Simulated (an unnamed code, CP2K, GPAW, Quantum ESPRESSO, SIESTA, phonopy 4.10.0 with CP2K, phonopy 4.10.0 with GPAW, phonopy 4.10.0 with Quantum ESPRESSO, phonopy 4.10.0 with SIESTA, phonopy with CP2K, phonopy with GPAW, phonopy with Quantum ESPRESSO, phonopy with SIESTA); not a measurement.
**HfGe (Pm-3m): modes at Γ in several programs**

Wanted: relaxed cell and Γ modes of HfGe (Pm-3m), from more than one program.

Main program and level: Quantum ESPRESSO 7.5; DFT LDA, plane waves, GBRV ultrasoft pseudopotentials (first level).

This is a report of a sequence of runs, with most program output left out.

The structure was built from a prototype and need not be the compound's stable phase.

## (1) The starting structure

Symmetry: Pm-3m, No. 221, cubic system. Conventional cell: a = 3.254 Å, b = 3.254 Å, c = 3.254 Å, α = 90.00°, β = 90.00°, γ = 90.00°. Nearest to Hf lie 8 Ge at 2.82 Å. Ge has 8 Hf at 2.82 Å nearest. Farther neighbours are not listed.

## (2) A first look

A cheap run with smearing and empty bands tells whether the crystal has a gap, which sets the smearing width and the k meshes later on.

This step: DFT LDA, scalar-relativistic, plane waves, PAW; PAW set soft_1 (unnamed code).

File input.yaml:

```yaml
crystal:
  lattice:
    - [3.25441, 0.0, 0.0]
    - [0.0, 3.25441, 0.0]
    - [0.0, 0.0, 3.25441]
  atoms:
    - { symbol: Hf, position: [0.0, 0.0, 0.0] }
    - { symbol: Ge, position: [0.5, 0.5, 0.5] }
kpoints:
  mp_grid: { grid: [6, 6, 6] }
hamiltonian:
  xc: lda
  pseudopotentials: { kind: paw, paw: { folder: soft_1 }, xc_functional: pbe }
scf:
  occupations: { method: gaussian, width: 0.1 }
output:
  forces: true
  stress: true
  eigenvalues: true
```

Launch:

```
$ dft run input.yaml --threads 4 --pin off --max-ram 9216MiB --backend cpu --events-out ev --progress --plain --runs-dir out
```

Elapsed: 1.1 s, on 4 threads of Arm Neoverse V2, shared host; peak memory 0.29 GiB.

Worked out from the results:

| Item | Value |
| --- | --- |
| pressure | 2.218 GPa |
| volume per atom | 17.23 Å³ |
| gap on the k-mesh | 0 eV |

No gap opens on this mesh, so smearing is kept; the start stands at 2.2 GPa.

## (3) The level's own cell, Quantum ESPRESSO LDA

A level has its own equilibrium cell, which is sought here; levels that aren't relaxed below take the first one's cell. Plane waves with GBRV ultrasoft potentials: the basis doesn't move with the atoms and converges with the cutoff.

This step: DFT LDA, plane waves, GBRV ultrasoft pseudopotentials (Quantum ESPRESSO 7.5).

File relax.py:

```python
import os
import numpy as np
from ase.io import read, write
from ase.calculators.espresso import Espresso, EspressoProfile
from ase.constraints import FixSymmetry
from ase.optimize import BFGS
from ase.filters import FrechetCellFilter

def calculator(label):
    return Espresso(profile=EspressoProfile(command='mpirun -n 4 pw.x -nk 4', pseudo_dir=os.path.abspath('pseudo')), directory=label,
                    pseudopotentials={'Hf': 'Hf.upf', 'Ge': 'Ge.upf'}, kpts=(14, 14, 14),
                    input_data=dict(ecutwfc=61.0, ecutrho=366.0, occupations='smearing', smearing='fd', degauss=0.00735, conv_thr=1e-10,
                                    mixing_beta=0.7, electron_maxstep=200, tprnfor=True, tstress=True))

atoms = read('POSCAR')
atoms.set_constraint(FixSymmetry(atoms, symprec=1e-3))
atoms.calc = calculator('relax')
opt = BFGS(FrechetCellFilter(atoms), trajectory='relax.traj')
if not opt.run(fmax=0.002, steps=80):
    raise RuntimeError('relaxation not converged')
print('cell', atoms.cell.cellpar().round(4), 'volume per atom', round(atoms.get_volume() / len(atoms), 4))
```

File POSCAR:

```
Hf Ge
 1.0000000000000000
     3.2544100000000000    0.0000000000000000    0.0000000000000000
     0.0000000000000000    3.2544100000000000    0.0000000000000000
     0.0000000000000000    0.0000000000000000    3.2544100000000000
 Hf  Ge 
   1   1
Direct
  0.0000000000000000  0.0000000000000000  0.0000000000000000
  0.4999999999999999  0.4999999999999999  0.4999999999999999
```

Launch:

```
$ python relax.py
```

The steps of the relaxation:

```
step  energy less that of the first step (eV)  volume (Å³)
   1                                   0.0000        34.47
   2                                  -0.0041        34.72
   3                                  -0.0076        35.22
   4                                  -0.0076        35.23
```

| conventional cell, symmetrised | before | after | change |
| --- | --- | --- | --- |
| a (Å) | 3.254 | 3.278 | +0.7 % |
| b (Å) | 3.254 | 3.278 | +0.7 % |
| c (Å) | 3.254 | 3.278 | +0.7 % |
| volume (Å³/atom) | 17.23 | 17.62 | +2.2 % |

The relaxed structure:

```
Hf Ge
1.0
     3.27835    0.00000    0.00000
     0.00000    3.27835    0.00000
     0.00000    0.00000    3.27835
Hf Ge
1 1
Direct
  0.00000 0.00000 0.00000
  0.50000 0.50000 0.50000
```

Numbers from this step:

```
volume per atom : 17.62 Å³
```

The cutoff is raised for this step, since the stress converges more slowly than the forces and a low one would shrink the cell.

## (4) Displaced cells, Quantum ESPRESSO LDA (own cell)

At the zone centre all cells move alike, so single atoms of the unit cell are moved, by 0.02 Å along the few directions that symmetry leaves unlike.

File forces.py:

```python
import os
import numpy as np
from ase.io import read, write
from ase.calculators.espresso import Espresso, EspressoProfile
from glob import glob

def calculator(label):
    return Espresso(profile=EspressoProfile(command='mpirun -n 4 pw.x -nk 4', pseudo_dir=os.path.abspath('pseudo')), directory=label,
                    pseudopotentials={'Hf': 'Hf.upf', 'Ge': 'Ge.upf'}, kpts=(14, 14, 14),
                    input_data=dict(ecutwfc=45.0, ecutrho=270.0, occupations='smearing', smearing='fd', degauss=0.00735, conv_thr=1e-10,
                                    mixing_beta=0.7, electron_maxstep=200, tprnfor=True, tstress=False))

forces = []
for name in sorted(glob('POSCAR-*')):
    atoms = read(name, format='vasp')
    atoms.calc = calculator(name.replace('POSCAR', 'disp'))
    forces.append(atoms.get_forces())
    print(name, 'energy', round(atoms.get_potential_energy(), 6), 'eV  largest force', round(float(abs(forces[-1]).max()), 5), 'eV/A', flush=True)
np.save('forces.npy', np.array(forces))
```

File POSCAR:

```
Hf Ge
 1.0000000000000000
     3.2783486000000011    0.0000000000000000    0.0000000000000000
     0.0000000000000000    3.2783486000000011    0.0000000000000000
     0.0000000000000000    0.0000000000000000    3.2783486000000011
 Hf  Ge 
   1   1
Direct
  0.0000000000000000  0.0000000000000000  0.0000000000000000
  0.5000000000000000  0.5000000000000000  0.5000000000000000
```

File displace.py:

```python
import phonopy
from phonopy.interface.calculator import read_crystal_structure, write_supercells_with_displacements

cell, info = read_crystal_structure('POSCAR', interface_mode='vasp')
ph = phonopy.Phonopy(cell, supercell_matrix=[1, 1, 1], primitive_matrix='P')
ph.generate_displacements(distance=0.02)
write_supercells_with_displacements('vasp', ph.supercell, ph.supercells_with_displacements)
ph.save('phonopy_disp.yaml')
print(len(ph.supercells_with_displacements), 'displaced supercells of', len(ph.supercell), 'atoms')
```

Launch:

```
$ python displace.py
$ python forces.py
```

The largest force component is 0.094 eV/Å. The forces are taken at 45 Ry, well under the cutoff of the relaxation, so they carry a larger basis error.

## (5) From forces to phonons, Quantum ESPRESSO LDA (own cell)

Forces over shifts give the constants, symmetry fills in the rest, and the drift of the forces is removed so that the acoustic modes vanish at Γ.

File phonons.py:

```python
import numpy as np
import phonopy

ph = phonopy.load('phonopy_disp.yaml', produce_fc=False, is_nac=False)
f = np.load('forces.npy')
ph.forces = f - f.mean(axis=1, keepdims=True)
ph.produce_force_constants()
ph.symmetrize_force_constants()
ph.run_qpoints([[0, 0, 0]])
print('THz', np.round(ph.qpoints.frequencies[0], 3))
ph.set_irreps([0, 0, 0], degeneracy_tolerance=0.05)
ph.show_irreps()
```

Launch:

```
$ python phonons.py
```

Numbers from this step:

* highest optical zone-centre mode (no LO-TO term): 157.4 cm⁻¹
* lowest optical zone-centre mode: 157.4 cm⁻¹

No LO-TO term; unit eigenvectors of the mass-weighted matrix. The modes at Γ (shares of kinetic energy by element, %):

```csv
mode,frequency (cm⁻¹),symmetry,Hf %,Ge %
1,0.0,T1u,71,29
2,0.0,T1u,71,29
3,0.0,T1u,71,29
4,157.4,T1u,29,71
5,157.4,T1u,29,71
6,157.4,T1u,29,71
```

Displacements in mode 6 (157.4 cm⁻¹), the largest set to 1:
```
Hf1  0.00  0.00 -0.41
Ge2  0.00  0.00  1.00
```

The lowest optical mode at Γ lies at 157 cm⁻¹.

## (6) Displaced cells, GPAW LDA

Plane waves don't move with the atoms and converge with the cutoff; the PAW setups add fixed atomic parts.

This step: DFT LDA, scalar-relativistic, plane waves, GPAW PAW setups (GPAW 26.7.0).

File forces.py:

```python
import os
import numpy as np
from ase.io import read, write
from gpaw import GPAW, PW, FermiDirac
from glob import glob
from ase.parallel import parprint, world

def calculator(label):
    return GPAW(mode=PW(600), xc='LDA', kpts={'size': (12, 12, 12), 'gamma': True}, occupations=FermiDirac(0.1),
                convergence={'forces': 1e-4, 'density': 1e-7}, maxiter=200, txt=label + '.txt')

forces = []
for name in sorted(glob('POSCAR-*')):
    atoms = read(name, format='vasp')
    atoms.calc = calculator(name.replace('POSCAR', 'disp'))
    forces.append(atoms.get_forces())
    parprint(name, 'energy', round(atoms.get_potential_energy(), 6), 'eV  largest force', round(float(abs(forces[-1]).max()), 5), 'eV/A', flush=True)
if world.rank == 0:
    np.save('forces.npy', np.array(forces))
```

POSCAR is that of step 4.

displace.py is that of step 4.

Launch:

```
$ python displace.py
$ mpirun -n 4 gpaw python forces.py
```

Numbers from this step:

```
net force left over, by displaced cell : 0, 0 eV/Å
```

The largest force component is 0.096 eV/Å.

## (7) From forces to phonons, GPAW LDA

phonons.py is that of step 5.

Launch:

```
$ python phonons.py
```

Numbers from this step:

* highest optical zone-centre mode (no LO-TO term): 158.7 cm⁻¹
* lowest optical zone-centre mode: 158.7 cm⁻¹

No LO-TO term; unit eigenvectors of the mass-weighted matrix. The modes at Γ (shares of kinetic energy by element, %):

| mode | frequency (cm⁻¹) | symmetry | Hf % | Ge % |
| --- | --- | --- | --- | --- |
| 1 | 0.0 | T1u | 71 | 29 |
| 2 | 0.0 | T1u | 71 | 29 |
| 3 | 0.0 | T1u | 71 | 29 |
| 4 | 158.7 | T1u | 29 | 71 |
| 5 | 158.7 | T1u | 29 | 71 |
| 6 | 158.7 | T1u | 29 | 71 |

The highest optical mode goes from 157.4 cm⁻¹ in the first level to 158.7 cm⁻¹ in the same cell.

## (8) The two compared: Quantum ESPRESSO LDA GBRV ultrasoft 45 (own cell) and GPAW LDA 600

Modes are matched by rank at each shared wavevector, so modes of unlike symmetry can be paired where their order differs.

Worked out from the results:

| Item | Value |
| --- | --- |
| root-mean-square difference | 1.26 cm⁻¹ |
| largest difference | 1.26 cm⁻¹ |

Mode numbers are those of the first run; the acoustic modes at Γ are left out. Frequencies side by side, by row:

```csv
q (reciprocal lattice),mode,Quantum ESPRESSO LDA GBRV ultrasoft 45 (own cell) (cm⁻¹),GPAW LDA 600 (cm⁻¹)
0 0 0,4,157.4,158.7
0 0 0,5,157.4,158.7
0 0 0,6,157.4,158.7
```

The largest difference on the solved modes is 1.26 cm⁻¹, 0.80 % of the first level's highest frequency.

## (9) Forces on displaced atoms, SIESTA LDA TZP

Strictly confined atomic orbitals (TZP) keep the basis small; forces then carry an error of the basis and a ripple from the real-space grid.

This step: DFT LDA, numerical atomic orbitals (TZP), PseudoDojo norm-conserving pseudopotentials converted to PSML (SIESTA 5.4.2).

File forces.py:

```python
import os
import numpy as np
from ase.io import read, write
from ase.units import Rydberg
from ase.calculators.siesta import Siesta
from ase.calculators.siesta.parameters import Species
from glob import glob

def calculator(label):
    return Siesta(label='siesta', directory=label, command='mpirun -n 4 siesta < PREFIX.fdf > PREFIX.out', xc='PW92', basis_set='TZP',
                  energy_shift=0.01 * Rydberg, mesh_cutoff=800 * Rydberg, spin='non-polarized', pseudo_path=os.path.abspath('pseudo'), symlink_pseudos=True,
                  species=[Species(symbol=e, basis_set='TZP', pseudopotential=e + '.psml') for e in ['Hf', 'Ge']],
                  fdf_arguments={'kgrid.MonkhorstPack': ['12 0 0 0.0', '0 12 0 0.0', '0 0 12 0.0'], 'SCF.DM.Tolerance': 1e-6, 'MaxSCFIterations': 200, 'SCF.MustConverge': True,
                                 'ElectronicTemperature': '0.1 eV', 'SCF.Mixer.Weight': 0.2, 'SCF.Mixer.History': 8, 'Diag.ParallelOverK': True,
                                 'Grid.CellSampling': ['0.5 0.5 0.0', '0.5 0.0 0.5', '0.0 0.5 0.5']})

forces = []
for name in sorted(glob('POSCAR-*')):
    atoms = read(name, format='vasp')
    atoms.calc = calculator(name.replace('POSCAR', 'disp'))
    forces.append(atoms.get_forces())
    print(name, 'energy', round(atoms.get_potential_energy(), 6), 'eV  largest force', round(float(abs(forces[-1]).max()), 5), 'eV/A', flush=True)
np.save('forces.npy', np.array(forces))
```

POSCAR is that of step 6.

displace.py is that of step 6.

Launch:

```
$ python displace.py
$ python forces.py
```

Worked out from the results:

* net force left over, by displaced cell: 3.10e-4, 5.20e-4 eV/Å

The largest force component is 0.10 eV/Å.

## (10) From forces to phonons, SIESTA LDA TZP

phonons.py is that of step 7.

Launch:

```
$ python phonons.py
```

Numbers from this step:

- highest optical zone-centre mode (no LO-TO term): 164.5 cm⁻¹
- lowest optical zone-centre mode: 164.5 cm⁻¹

No LO-TO term; unit eigenvectors of the mass-weighted matrix. The modes at Γ (shares of kinetic energy by element, %):

```csv
mode,frequency (cm⁻¹),symmetry,Hf %,Ge %
1,0.0,T1u,71,29
2,0.0,T1u,71,29
3,0.0,T1u,71,29
4,164.5,T1u,29,71
5,164.5,T1u,29,71
6,164.5,T1u,29,71
```

The highest optical mode goes from 157 cm⁻¹ in the first level to 164 cm⁻¹ in the same cell.

## (11) The two compared: Quantum ESPRESSO LDA GBRV ultrasoft 45 (own cell) and SIESTA LDA TZP

Worked out from the results:

```
root-mean-square difference : 7.08 cm⁻¹
largest difference          : 7.08 cm⁻¹
```

Optical modes, paired by symmetry label. Frequencies side by side, by row:

```csv
q (reciprocal lattice),mode,Quantum ESPRESSO LDA GBRV ultrasoft 45 (own cell) (cm⁻¹),SIESTA LDA TZP (cm⁻¹)
0 0 0,4,157.4,164.5
0 0 0,5,157.4,164.5
0 0 0,6,157.4,164.5
```

The largest difference on the solved modes is 7.1 cm⁻¹, 4.5 % of the first level's highest frequency, on a mode that goes from 157 to 164 cm⁻¹.

## (12) Forces on displaced atoms, CP2K LDA DZVP-MOLOPT-SR-GTH

Gaussian orbitals (DZVP-MOLOPT-SR-GTH) carry the states and a plane-wave grid the density; both limit the forces.

This step: DFT LDA, Gaussian and plane waves, DZVP-MOLOPT-SR-GTH basis, GTH pseudopotentials (CP2K 2026.2).

File forces.py:

```python
import os
import numpy as np
from ase.io import read, write
from ase.units import Rydberg
from ase.calculators.cp2k import CP2K
from glob import glob

INP = '''&FORCE_EVAL
 &DFT
  &XC
   &XC_FUNCTIONAL PADE
   &END
  &END
  &MGRID
   REL_CUTOFF 60
  &END
  &QS
   EPS_DEFAULT 1E-12
  &END
  &KPOINTS
   SCHEME MONKHORST-PACK 12 12 12
   GAMMA_CENTERED T
  &END
  &SCF
   EPS_SCF 2E-8
   SCF_GUESS ATOMIC
   ADDED_MOS 8
   &DIAGONALIZATION
   &END
   &MIXING
    METHOD BROYDEN_MIXING
    ALPHA 0.2
    NBUFFER 10
   &END
   &SMEAR
    METHOD FERMI_DIRAC
    ELECTRONIC_TEMPERATURE 1160
   &END
  &END
 &END
&END'''

def calculator(label):
    return CP2K(command='mpirun -n 4 cp2k.psmp -s', label=label, xc=None, basis_set='DZVP-MOLOPT-SR-GTH', basis_set_file='BASIS_MOLOPT',
                potential_file='GTH_POTENTIALS', pseudo_potential='GTH-PADE', cutoff=800 * Rydberg, max_scf=200,
                stress_tensor=False, print_level='MEDIUM', inp=INP)

forces = []
for name in sorted(glob('POSCAR-*')):
    atoms = read(name, format='vasp')
    atoms.calc = calculator(name.replace('POSCAR', 'disp'))
    forces.append(atoms.get_forces())
    print(name, 'energy', round(atoms.get_potential_energy(), 6), 'eV  largest force', round(float(abs(forces[-1]).max()), 5), 'eV/A', flush=True)
    atoms.calc.close()
np.save('forces.npy', np.array(forces))
```

POSCAR is that of step 9.

displace.py is that of step 9.

Launch:

```
$ python displace.py
$ python forces.py
```

Numbers from this step:

```yaml
net_force_left_over_by_displaced_cell: 0, 0 eV/Å
```

The largest force component is 0.081 eV/Å.

## (13) Force constants by phonopy, CP2K LDA DZVP-MOLOPT-SR-GTH

phonons.py is that of step 10.

Launch:

```
$ python phonons.py
```

Numbers from this step:

```
highest optical zone-centre mode (no LO-TO term) : 145.8 cm⁻¹
lowest optical zone-centre mode                  : 145.8 cm⁻¹
```

No LO-TO term; unit eigenvectors of the mass-weighted matrix. Modes at Γ, with each element's share of the kinetic energy:

| mode | frequency (cm⁻¹) | symmetry | Hf % | Ge % |
| --- | --- | --- | --- | --- |
| 1 | 0.0 | T1u | 71 | 29 |
| 2 | 0.0 | T1u | 71 | 29 |
| 3 | 0.0 | T1u | 71 | 29 |
| 4 | 145.8 | T1u | 29 | 71 |
| 5 | 145.8 | T1u | 29 | 71 |
| 6 | 145.8 | T1u | 29 | 71 |

The highest optical mode goes from 157 cm⁻¹ in the first level to 146 cm⁻¹ in the same cell.

## (14) The two compared: Quantum ESPRESSO LDA GBRV ultrasoft 45 (own cell) and CP2K LDA DZVP-MOLOPT-SR-GTH 800

Numbers from this step:

```yaml
root_mean_square_difference: 11.57 cm⁻¹
largest_difference: 11.57 cm⁻¹
```

Optical modes, paired by symmetry label. Frequencies side by side, by row:

```
q (reciprocal lattice)  mode  Quantum ESPRESSO LDA GBRV ultrasoft 45 (own cell) (cm⁻¹)  CP2K LDA DZVP-MOLOPT-SR-GTH 800 (cm⁻¹)
                 0 0 0     4                                                     157.4                                   145.8
                 0 0 0     5                                                     157.4                                   145.8
                 0 0 0     6                                                     157.4                                   145.8
```

The largest difference on the solved modes is 11.6 cm⁻¹, 7.4 % of the first level's highest frequency, on a mode that goes from 157 to 146 cm⁻¹.

## (15) The ladder

Results are set side by side.

Optical modes at the zone centre, no LO-TO term. Levels:

| level | volume (Å³/atom) | highest (cm⁻¹) | median (cm⁻¹) | lowest optical (cm⁻¹) | imaginary modes |
| --- | --- | --- | --- | --- | --- |
| Quantum ESPRESSO LDA GBRV ultrasoft 45 (own cell) | 17.62 | 157.4 | 157.4 | 157.4 | 0 |
| GPAW LDA 600 | 17.62 | 158.7 | 158.7 | 158.7 | 0 |
| SIESTA LDA TZP | 17.62 | 164.5 | 164.5 | 164.5 | 0 |
| CP2K LDA DZVP-MOLOPT-SR-GTH 800 | 17.62 | 145.8 | 145.8 | 145.8 | 0 |

The highest mode spans 145.8 to 164.5 cm⁻¹ over the rows.

## (16) Results

```json
{
  "space group after relaxation": "Pm-3m",
  "highest and lowest optical mode, Quantum ESPRESSO LDA GBRV ultrasoft 45 (own cell)": "157 and 157 cm⁻¹",
  "highest and lowest optical mode, GPAW LDA 600": "159 and 159 cm⁻¹",
  "highest and lowest optical mode, SIESTA LDA TZP": "164 and 164 cm⁻¹",
  "highest and lowest optical mode, CP2K LDA DZVP-MOLOPT-SR-GTH 800": "146 and 146 cm⁻¹",
  "highest optical zone-centre mode (no LO-TO term) (first level)": "157.4 cm⁻¹"
}
```

What this shows: With Quantum ESPRESSO LDA the optical modes of HfGe at the zone centre lie at 157 cm⁻¹, so it is stable at Γ. In the first level's cell, GPAW LDA 600 misses Quantum ESPRESSO LDA GBRV ultrasoft 45 by 0.80 %, and CP2K LDA DZVP-MOLOPT-SR-GTH 800, the farthest, misses it by 7.4 % of its highest frequency (root mean square). Of the further levels GPAW LDA 600 and SIESTA LDA TZP stand closest, 3.7 % apart by the same measure. The levels ran on unlike k meshes (12×12×12 and 14×14×14), which enters the differences in a metal. Where modes are paired by rank, a crossing of modes can hide larger changes than these shares show. No row of the table has an imaginary mode at the zone centre; other wavevectors were not solved. These are harmonic frequencies at zero temperature: anharmonic shifts and linewidths and thermal expansion are left out. Spin-orbit coupling is left out, which can matter for the heavy elements here. In a metal the frequencies hang on the k mesh and the smearing, most of all near Kohn anomalies. The unnamed code's run uses PAW files made for PBE under another functional. The structure is a hypothetical one, built on a prototype. The electrons are smeared by 0.0999611 and 0.1 eV in the forces, which acts like an electron temperature; in a metal or semimetal, modes can move by several per cent with it and with the k mesh.

[Host names and launcher messages were left out of these logs when they were recorded.]

[Logs are printed without paths, hosts, clocks, repeated set-up lines and the standing remarks that a program may print on its own settings, such as how far it seeks lower states.]

[Hosts, paths, dates, database ids (printed as entryN), source tags and the programs' standing remarks are cut or masked in the printed files.]
